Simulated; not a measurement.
# The honeycomb AlN bilayer (AB) between two gates, part 2 of 3

How do the bands of the honeycomb AlN bilayer (AB) follow a displacement field between two gates?

Plane-wave DFT, PBE-D3(BJ), built-in PAW (the session's first sound run).

So far, gap on the k-mesh (eV): step 2 (relaxing the slab) 2.65.

**3. Gated layer, displacement field 0, start network**

The slab is cut off from its images along the normal. Two sheets of opposite charge stand for the gates, so the stack stays neutral in a displacement field; barriers ahead of the sheets keep electrons from leaking to them. The uncharged case sets the zero.

The cell differs from the one that the last finished run ended in (c 37.400 → 35.934 Å).

input.yaml

```yaml
crystal:
  lattice:
    - [3.1339909017, 0.0, 0.0]
    - [-1.5669954509, 2.7141157361, 0.0]
    - [0.0, 0.0, 35.9339095347]
  atoms:
    - { symbol: "N", position: [0.6666666667, 0.3333333333, 0.4619591972] }
    - { symbol: Al, position: [0.3333333333, 0.6666666667, 0.4629490284] }
    - { symbol: "N", position: [0.0, 0.0, 0.5380408028] }
    - { symbol: Al, position: [0.6666666667, 0.3333333333, 0.5358320083] }
  periodic: [true, true, false]
  symmetry: { detect: true }
kpoints:
  mp_grid: { grid: [30, 30, 1] }
  band_path:
    path: [[0, 0, 0], [0.5, 0, 0], [0.33333333, 0.33333333, 0], [0, 0, 0]]
    npoints: 16
hamiltonian:
  xc: pbe
  dispersion: d3bj
scf:
  occupations: { method: fermi_dirac, width: 0.02585 }
  convergence: { dr2_threshold: 1.0e-10 }
output:
  forces: true
  eigenvalues: true
  dos: { projected: true, e_range: [-3, 3], de: 0.01 }
  write_potential: true
  write_density: true
  volumetric_format: npy
  elf: true
external_charges:
  - { charge: 0, barrier: 10, axis: 3, height: 22.834, sigma: 0.25 }
  - { charge: 0, barrier: 10, axis: 3, height: 13.1, sigma: 0.25 }
```

On the command line:

```bash
> dft run input.yaml --threads 2 --pin off --max-ram 4096MiB --backend cpu --events-out ev --progress --plain --runs-dir out
```

Numbers of over 12 decimals in the logs are rounded to 6 here.

Output:

```text
[...]
Crystal: 4 atoms, lattice volume = 305.654 Å³
Basis set: ecut = 420 eV, 5917 PW (Γ), exchange–correlation on 48×48×486 points (8 copies of the dense FFT grid, shifted against one another)
Bands: 12, of which v1, the nominal top of the filled ones, is band 8 counted from 1 (7 counted from 0)
Symmetry: 6 space group operations
[...]
k-points: 91 of 900 (time reversal used)
[...]
SCF iter   1: F=—  HF=-1847.202630 eV  |F-HF|=—  |Δ(HF+E_count)|=         —  Δρ=1.17e-3  dr2=2.37e-2  ethr=1.77e-3  ⟨swp⟩=13.7  Hψ=13070  notcnv=0
[...]
SCF iter   9: F=-1847.199827 eV  HF=-1847.199827 eV  |F-HF|=8.75e-11  |Δ(HF+E_count)|=   2.06e-8  Δρ=2.21e-7  dr2=9.42e-11  ethr=1.00e-12  ⟨swp⟩=12.0  Hψ=11469  notcnv=0
SCF 1 converged in 9 iterations: F = -1847.199827 eV  dr2 = 9.42e-11
[...]
NSCF: frozen V_eff on 49 k-points
[...]
SCF converged after 9 iterations
Free energy (F): -1847.199827 eV
[...]
Internal energy: -1847.199827 eV  (E = F + TS)
E sigma→0 (E₀):  -1847.199827 eV
Fermi energy:    -3.870903 eV
[...]
--- Forces (eV/Å), atoms and charges each counted from 1 ---
  atom   1  N      0.00000000     0.00000000    -0.00556409
  atom   2  Al    -0.00000000    -0.00000000     0.01258853
  atom   3  N      0.00000000     0.00000000     0.00233272
  atom   4  Al    -0.00000000    -0.00000000    -0.00786058
  external charge   1     0.00000000     0.00000000     0.00693008
  external charge   2     0.00000000     0.00000000    -0.00842775
  max |Σ_I F_I| component, the external charges' with the atoms': 1.09e-6 eV/Å
--- Band table (eV; the first three rows and the last of 91) ---
  k-point 0: bands = [... 4 lower, -6.7162, -6.4237, -5.9526, -5.9526, -2.5537, -0.3953, 1.2985, 2.1125]
  k-point 1: bands = [... 4 lower, -6.7262, -6.3900, -6.0093, -5.9613, -2.4988, -0.3713, 1.3162, 2.1432]
  k-point 2: bands = [... 4 lower, -6.7555, -6.3666, -6.1368, -5.9866, -2.3464, -0.3041, 1.3618, 2.2338]
  k-point 90: bands = [... 4 lower, -9.2314, -8.7644, -6.2308, -5.3040, -0.6014, 1.5115, 1.8475, 2.8665]
```

Elapsed: 54 s, on 2 threads of Arm Neoverse N1, shared host; peak memory 0.67 GiB; 1.8 min of CPU time.

This step gave:

| Property | Result |
| --- | --- |
| gap on the k-mesh | 2.736 eV |
| gap along the path | 2.736 eV |
| smallest direct gap along the path | 3.399 eV |
| gap, the smaller of path and mesh | 2.736 eV |
| potential beyond the upper barrier and gate, less the barrier, from the Fermi level | 4.354 eV |

Running mean over a fixed 2.5 Å (it still follows the layers) of the planar mean; beyond a gate it holds the 10 eV model barrier. The electron's electrostatic potential energy less the Fermi level by z:

```csv
z (Å),electron's electrostatic potential energy less the Fermi level (eV)
4,13.4
5,13.4
6,13.4
7,13.4
8,13.4
9,13.4
10,13.4
11,13.4
12,12.6
13,8.78
14,4.71
15,1.12
16,-4.38
17,-5.28
18,-4.24
19,-4.78
20,-3.22
21,2.54
22,5.96
23,10.0
24,13.7
25,14.4
26,14.4
27,14.4
28,14.4
29,14.4
30,14.4
31,14.4
32,14.4
```

The density of states has structure finer than the step of the table below, so its rows give means over 0.2 eV, whole bins alone (the curve runs from -3 to 3 eV). Peaks (eV: height): -2.77: 6.36, -2.26: 4.02, -2.19: 3.48, -1.56: 9.33, -1.44: 8.30.

Density of states against energy, zero at the Fermi level of the run, which the smearing sets inside the gap; means over each step:

```csv
energy (eV),density of states (states/eV a cell)
-2.8,3.65
-2.6,2.65
-2.4,1.60
-2.2,2.11
-2.0,0.971
-1.8,1.22
-1.6,4.18
-1.4,2.40
-1.2,0
-1.0,0
-0.8,0
-0.6,0
-0.4,0
-0.2,0
0.0,0
0.2,0
0.4,0
0.6,0
0.8,0
1.0,0
1.2,0
1.4,0.131
1.6,0.177
1.8,0.202
2.0,0.229
2.2,0.258
2.4,0.289
2.6,0.582
2.8,1.13
```

Projected DOS per atom over height of the atomic layer and energy from the Fermi level. Layers: AlN AlN from below.

Ten even steps from '_' (0.00 states/eV) to '@' (1.73 states/eV), each cell a mean:
```
::__
____
____
____
____
____
____
____
____
____
____
____
____
____
____
____
::@@
..::
__::
..--
::==
==++
```
Columns: height of the atomic layer (Å) from 16.6 to 19.3; rows upwards: energy from the Fermi level (eV) from -2.98 to 2.97.

Electronic bands along the path, in eV, zero at the Fermi level of the run, which the smearing sets inside the gap:

```csv
point,band 5,band 6,band 7,band 8,band 9,band 10,band 11,band 12
Γ,-2.85,-2.55,-2.08,-2.08,1.32,3.48,5.17,5.98
halfway,-3.93,-3.27,-2.45,-1.86,3.00,3.99,5.05,6.65
M,-3.63,-2.83,-2.78,-1.60,2.62,3.97,5.37,5.65
halfway,-4.55,-3.75,-2.60,-1.50,3.05,4.64,5.93,6.22
K,-5.36,-4.89,-2.36,-1.43,3.27,5.38,5.72,6.74
halfway,-3.93,-3.59,-2.90,-1.71,3.45,4.20,4.92,7.02
Γ,-2.85,-2.55,-2.08,-2.08,1.32,3.48,5.17,5.98
```

The electronic bands as a text plot (rows in eV, shown from -7.1 to 5.6 only):

```
    5.4 |++++++++++     +++++++++      +++++    +++    ++++++++++
    4.9 |          +++++           ++++     +++    ++++
    4.3 |                      ++++            ++++++++++
    3.8 |  ++++++++++++++++++++                +++++     ++++++
    3.3 |++        ++++++          ++++++++++++     +++        ++
    2.7 |       +++      ++++++++++                    ++
    2.2 |    +++                                         +++
    1.7 |  ++                                               +++
    1.1 |++                                                    ++
    0.6 |
    0.1 |
   -0.4 |
   -1.0 |
   -1.5 |           **********************************
   -2.0 |***********                                  ***********
   -2.6 |****   *******************************       ****  *****
   -3.1 |************    *********             ******* **********
   -3.6 |   *** ***  ***********  **            *************
   -4.2 |      **  **           *** **       *** ******  *
   -4.7 |        ***               ** *******  **     ***
   -5.2 |*************               **********  ****************
   -5.7 |           ******         **************  *
   -6.3 |             *** *********   *************
   -6.8 |                *************
         Γ                   M           K                      Γ
```

Electrostatic potential energy in the ca plane at fractional y = 0.333, with atoms of N and Al within 0.2 Å of it. With pseudopotentials it is smooth inside the atoms' cores, unlike the true potential.

Values in eV, 5 rows by 16 columns, each cell a mean:
```
 10  10  10  10   6   0   0  -7 -12  -4 -17 -12  -1   0   7  10
 10  10  10  10   6   0   0 -13 -19  -7 -14 -16  -2   0   7  10
 10  10  10  10   6   0   0  -8 -12  -4 -17 -12  -1   0   7  10
 10  10  10  10   6   0  -1  -7 -10  -3  -5  -3   0   1   7  10
 10  10  10  10   6   0  -1  -7 -10  -3  -5  -2   0   1   7  10
```
Columns run along c (16.0 Å, from fractional 0.24 to 0.69 of the cell; values clipped at the 3rd and 97th percentile), rows up along a (3.1 Å). Atoms in or near the plane, at fractional coordinates: N at (0.46, 0.67), Al at (0.54, 0.67).

ELF in the ca plane at fractional y = 0.333, with atoms of N and Al within 0.2 Å of it. It is the smooth field of the valence electrons, not physical close to the nuclei.

Ten even steps from '0' (0.00) to '9' (0.84), each cell a mean:
```
00000000000000001247899973235566421000000000
00000000000000001358986885210001210000000000
00000000000000001368951796310000110000000000
00000000000000001357997985210002210000000000
00000000000000000246899973135666421000000000
00000000000000000013556531157887531000000000
00000000000000000011221111257887531000000000
00000000000000000124577641147887531000000000
```
Columns run along c (16.0 Å, from fractional 0.24 to 0.69 of the cell), rows up along a (3.1 Å). Atoms in or near the plane, at fractional coordinates: N at (0.46, 0.67), Al at (0.54, 0.67).

Valence density in the ca plane at fractional y = 0.333, with atoms of N and Al within 0.2 Å of it. It is the smooth field of the valence electrons, not physical close to the nuclei.

Ten steps, logarithmic in the rise over the least value, from '0' (0.0 e/Å³) to '9' (3.6 e/Å³), each cell a mean:
```
00000000000000000013567653334444210000000000
00000000000000000124699864332223210000000000
00000000000000000124799964332222210000000000
00000000000000000124689864333333210000000000
00000000000000000013567643334444210000000000
00000000000000000012344432235554310000000000
00000000000000000012333332235554310000000000
00000000000000000012345432235554310000000000
```
Columns run along c (16.0 Å, from fractional 0.24 to 0.69 of the cell), rows up along a (3.1 Å). Atoms in or near the plane, at fractional coordinates: N at (0.46, 0.67), Al at (0.54, 0.67).

The gap, the smaller of path and mesh, is 2.736 eV.

**4. Gated layer, displacement field 0.905 V/nm**

input.yaml, as its differences from that of step 3:

```diff
@@ -26,3 +26,2 @@
   eigenvalues: true
-  dos: { projected: true, e_range: [-3, 3], de: 0.01 }
   write_potential: true
@@ -30,5 +29,6 @@
   volumetric_format: npy
-  elf: true
 external_charges:
   - { charge: 0, barrier: 10, axis: 3, height: 22.834, sigma: 0.25 }
+  - { charge: -0.004253, axis: 3, height: 24.334, sigma: 0.5 }
   - { charge: 0, barrier: 10, axis: 3, height: 13.1, sigma: 0.25 }
+  - { charge: 0.004253, axis: 3, height: 11.6, sigma: 0.5 }
```

Output:

```text
[...]
Crystal: 4 atoms, lattice volume = 305.654 Å³
Basis set: ecut = 420 eV, 5917 PW (Γ), exchange–correlation on 48×48×486 points (8 copies of the dense FFT grid, shifted against one another)
Bands: 12, of which v1, the nominal top of the filled ones, is band 8 counted from 1 (7 counted from 0)
Symmetry: 6 space group operations
[...]
k-points: 91 of 900 (time reversal used)
[...]
SCF iter   1: F=—  HF=-1853.715091 eV  |F-HF|=—  |Δ(HF+E_count)|=         —  Δρ=7.33e-2  dr2=2.18e1  ethr=3.10e-3  ⟨swp⟩=15.2  Hψ=15680  notcnv=0
[...]
SCF iter  13: F=-1847.194317 eV  HF=-1847.194317 eV  |F-HF|=1.86e-11  |Δ(HF+E_count)|=  5.84e-10  Δρ=1.98e-7  dr2=7.69e-11  ethr=1.00e-12  ⟨swp⟩=13.9  Hψ=13143  notcnv=0
SCF 1 converged in 13 iterations: F = -1847.194317 eV  dr2 = 7.69e-11
[...]
SCF converged after 13 iterations
Free energy (F): -1847.194317 eV
[...]
Internal energy: -1847.194317 eV  (E = F + TS)
E sigma→0 (E₀):  -1847.194317 eV
Fermi energy:    -3.875327 eV
[...]
--- Forces (eV/Å), atoms and charges each counted from 1 ---
  atom   1  N      0.00000000     0.00000000    -0.04266336
  atom   2  Al    -0.00000000    -0.00000000     0.04750592
  atom   3  N      0.00000000     0.00000000    -0.03212701
  atom   4  Al    -0.00000000    -0.00000000     0.02965482
  external charge   1     0.00000000     0.00000000     0.00655531
  external charge   2     0.00000000     0.00000000    -0.00019265
  external charge   3     0.00000000     0.00000000    -0.00892987
  external charge   4     0.00000000     0.00000000     0.00019206
  max |Σ_I F_I| component, the external charges' with the atoms': 4.78e-6 eV/Å
--- Band table (eV; the first three rows and the last of 91) ---
  k-point 0: bands = [... 4 lower, -6.7376, -6.4226, -5.9390, -5.9390, -2.5728, -0.4006, 1.2639, 2.1501]
  k-point 1: bands = [... 4 lower, -6.7475, -6.3891, -5.9962, -5.9476, -2.5183, -0.3764, 1.2845, 2.1775]
  k-point 2: bands = [... 4 lower, -6.7767, -6.3607, -6.1286, -5.9731, -2.3673, -0.3087, 1.3383, 2.2588]
  k-point 90: bands = [... 4 lower, -9.2194, -8.7566, -6.2503, -5.2893, -0.6160, 1.5356, 1.8040, 2.8185]
```

The job ended after 73 s (2 threads; peak memory 0.65 GiB; 2.4 min of CPU time).

Numbers from this step:

```
gap on the k-mesh                                                                   : 2.708 eV
gap along the path                                                                  : 2.707 eV
smallest direct gap along the path                                                  : 3.366 eV
gap, the smaller of path and mesh                                                   : 2.707 eV
potential beyond the upper barrier and gate, less the barrier, from the Fermi level : 4.713 eV
```

The electronic bands at the labelled points (eV, zero at the Fermi level of the run, which the smearing sets inside the gap):

```csv
point,band 5,band 6,band 7,band 8,band 9,band 10,band 11,band 12
Γ,-2.86,-2.55,-2.06,-2.06,1.30,3.47,5.14,6.03
halfway,-3.93,-3.28,-2.44,-1.85,2.96,4.00,5.08,6.64
M,-3.65,-2.85,-2.76,-1.59,2.62,3.94,5.37,5.67
halfway,-4.57,-3.73,-2.61,-1.49,3.04,4.61,5.95,6.22
K,-5.34,-4.88,-2.37,-1.41,3.26,5.41,5.68,6.69
halfway,-3.94,-3.60,-2.88,-1.70,3.40,4.20,4.97,7.01
Γ,-2.86,-2.55,-2.06,-2.06,1.30,3.47,5.14,6.03
```

The electronic bands as a text plot (rows in eV, shown from -7.1 to 5.7 only):

```
    5.4 |++++++++++     +++++++++      +++++    +++    ++++++++++
    4.9 |          +++++           ++++     +++    ++++
    4.3 |                       +++            ++  ++++++
    3.8 |  +++++++++++++++++++++                ++++     ++++++
    3.3 |++         +++++          +++++++++++++    +++        ++
    2.7 |        +++     ++++++++++                    ++
    2.2 |      ++                                        +++
    1.7 |  ++++                                             +++
    1.2 |++                                                    ++
    0.6 |
    0.1 |
   -0.4 |
   -1.0 |
   -1.5 |           **********************************
   -2.0 |***********                                  ***********
   -2.6 |****    ******************************       ****  *****
   -3.1 |************    *********             ******* **********
   -3.6 |   *** ***  ***********  **            *************
   -4.2 |      **  **           *** **       *** ******  *
   -4.7 |        ***               ** *******  **     ***
   -5.2 |*************               **********  ****************
   -5.8 |           ******         **************  *
   -6.3 |             *** *********   *************
   -6.8 |                *************
         Γ                   M           K                      Γ
```

The gap, the smaller of path and mesh, is 2.707 eV.

**5. Gated layer, displacement field 1.81 V/nm**

input.yaml, as its differences from that of step 4:

```diff
@@ -31,4 +31,4 @@
   - { charge: 0, barrier: 10, axis: 3, height: 22.834, sigma: 0.25 }
-  - { charge: -0.004253, axis: 3, height: 24.334, sigma: 0.5 }
+  - { charge: -0.008506, axis: 3, height: 24.334, sigma: 0.5 }
   - { charge: 0, barrier: 10, axis: 3, height: 13.1, sigma: 0.25 }
-  - { charge: 0.004253, axis: 3, height: 11.6, sigma: 0.5 }
+  - { charge: 0.008506, axis: 3, height: 11.6, sigma: 0.5 }
```

Output:

```text
[...]
Crystal: 4 atoms, lattice volume = 305.654 Å³
Basis set: ecut = 420 eV, 5917 PW (Γ), exchange–correlation on 48×48×486 points (8 copies of the dense FFT grid, shifted against one another)
Bands: 12, of which v1, the nominal top of the filled ones, is band 8 counted from 1 (7 counted from 0)
Symmetry: 6 space group operations
[...]
k-points: 91 of 900 (time reversal used)
[...]
max |Σ_I F_I| component, the external charges' with the atoms': 4.44e-7 eV/Å
--- Band table (eV; the first three rows and the last of 91) ---
  k-point 0: bands = [... 4 lower, -6.7601, -6.4226, -5.9265, -5.9265, -2.5948, -0.4093, 1.2255, 2.1908]
  k-point 1: bands = [... 4 lower, -6.7699, -6.3893, -5.9843, -5.9352, -2.5408, -0.3849, 1.2488, 2.2151]
  k-point 2: bands = [... 4 lower, -6.7990, -6.3563, -6.1213, -5.9607, -2.3914, -0.3167, 1.3108, 2.2869]
  k-point 90: bands = [... 4 lower, -9.2087, -8.7496, -6.2707, -5.2758, -0.6321, 1.5580, 1.7599, 2.7688]
[key lines of the parts left out:]
SCF converged after 13 iterations
Free energy (F): -1847.186014 eV
Fermi energy:    -3.881594 eV
```

The job ended after 72 s (2 threads; peak memory 0.65 GiB).

The gap, the smaller of path and mesh, is 2.677 eV.

**6. Gated layer, displacement field 2.71 V/nm**

input.yaml, as its differences from that of step 5:

```diff
@@ -31,4 +31,4 @@
   - { charge: 0, barrier: 10, axis: 3, height: 22.834, sigma: 0.25 }
-  - { charge: -0.008506, axis: 3, height: 24.334, sigma: 0.5 }
+  - { charge: -0.012759, axis: 3, height: 24.334, sigma: 0.5 }
   - { charge: 0, barrier: 10, axis: 3, height: 13.1, sigma: 0.25 }
-  - { charge: 0.008506, axis: 3, height: 11.6, sigma: 0.5 }
+  - { charge: 0.012759, axis: 3, height: 11.6, sigma: 0.5 }
```

Output:

```text
[...]
Crystal: 4 atoms, lattice volume = 305.654 Å³
Basis set: ecut = 420 eV, 5917 PW (Γ), exchange–correlation on 48×48×486 points (8 copies of the dense FFT grid, shifted against one another)
Bands: 12, of which v1, the nominal top of the filled ones, is band 8 counted from 1 (7 counted from 0)
Symmetry: 6 space group operations
[...]
k-points: 91 of 900 (time reversal used)
[...]
max |Σ_I F_I| component, the external charges' with the atoms': 3.20e-6 eV/Å
--- Band table (eV; the first three rows and the last of 91) ---
  k-point 0: bands = [... 4 lower, -6.7836, -6.4237, -5.9152, -5.9152, -2.6197, -0.4214, 1.1843, 2.2336]
  k-point 1: bands = [... 4 lower, -6.7934, -6.3906, -5.9735, -5.9239, -2.5663, -0.3969, 1.2102, 2.2549]
  k-point 2: bands = [... 4 lower, -6.8224, -6.3532, -6.1147, -5.9495, -2.4185, -0.3280, 1.2801, 2.3173]
  k-point 90: bands = [... 4 lower, -9.1993, -8.7436, -6.2921, -5.2634, -0.6495, 1.5784, 1.7150, 2.7173]
[key lines of the parts left out:]
SCF converged after 14 iterations
Free energy (F): -1847.174918 eV
Fermi energy:    -3.889756 eV
```

Run time: 68 s. Hardware: 2 threads; peak memory 0.65 GiB; 2.2 min of CPU time.

The electronic bands at the labelled points (eV, zero at the Fermi level of the run, which the smearing sets inside the gap):

```csv
point,band 5,band 6,band 7,band 8,band 9,band 10,band 11,band 12
Γ,-2.89,-2.53,-2.03,-2.03,1.27,3.47,5.07,6.12
halfway,-3.91,-3.31,-2.40,-1.83,2.89,4.01,5.14,6.61
M,-3.68,-2.87,-2.73,-1.56,2.62,3.88,5.37,5.71
halfway,-4.59,-3.70,-2.63,-1.45,3.03,4.56,5.99,6.22
K,-5.31,-4.85,-2.40,-1.37,3.24,5.47,5.60,6.61
halfway,-3.94,-3.62,-2.84,-1.69,3.31,4.19,5.08,6.98
Γ,-2.89,-2.53,-2.03,-2.03,1.27,3.47,5.07,6.12
```

The electronic bands as a text plot (rows in eV, shown from -7.1 to 5.7 only):

```
    5.4 |   +++++++     +++++++++      +++++    +++    ++++++++
    4.9 |+++       +++++            +++     +++    ++++        ++
    4.4 |                        +++           ++   +++
    3.8 |   +++++++++++++++++++++               ++++   ++++++
    3.3 |+++        +++++           ++++++++++++    ++       ++++
    2.8 |        +++     +++++++++++                  +++
    2.2 |      ++                                        +++
    1.7 |  ++++                                             +++
    1.2 |++                                                    ++
    0.6 |
    0.1 |
   -0.4 |
   -1.0 |
   -1.5 |           **********************************
   -2.0 |***********                                  ***********
   -2.6 |******  ******************************       ****  *****
   -3.1 |***********     *********             ******* **********
   -3.6 |   *** *** ************  ***           **********  *
   -4.2 |      **  **           ***  **      *** ******  ***
   -4.7 |        ***               **  ******  **   *****
   -5.2 |***************             **********  ***  ***********
   -5.8 |           **  **        ***************  ***
   -6.3 |             *** ********    *************
   -6.8 |                *************
         Γ                   M           K                      Γ
```

The gap, the smaller of path and mesh, is 2.643 eV.

[end of part 2 of 3]

[Logs are printed without paths, hosts, clocks, repeated set-up lines and the standing remarks that a program may print on its own settings, such as how far it seeks lower states.]

[Hosts, paths, dates, database ids (printed as entryN), source tags and the programs' standing remarks are cut or masked in the printed files.]

[Maps of the electrostatic potential energy from the program leave out the sawtooth potential of an applied field or a dipole correction, so their vacuum need not be flat; planar profiles and work functions include it.]
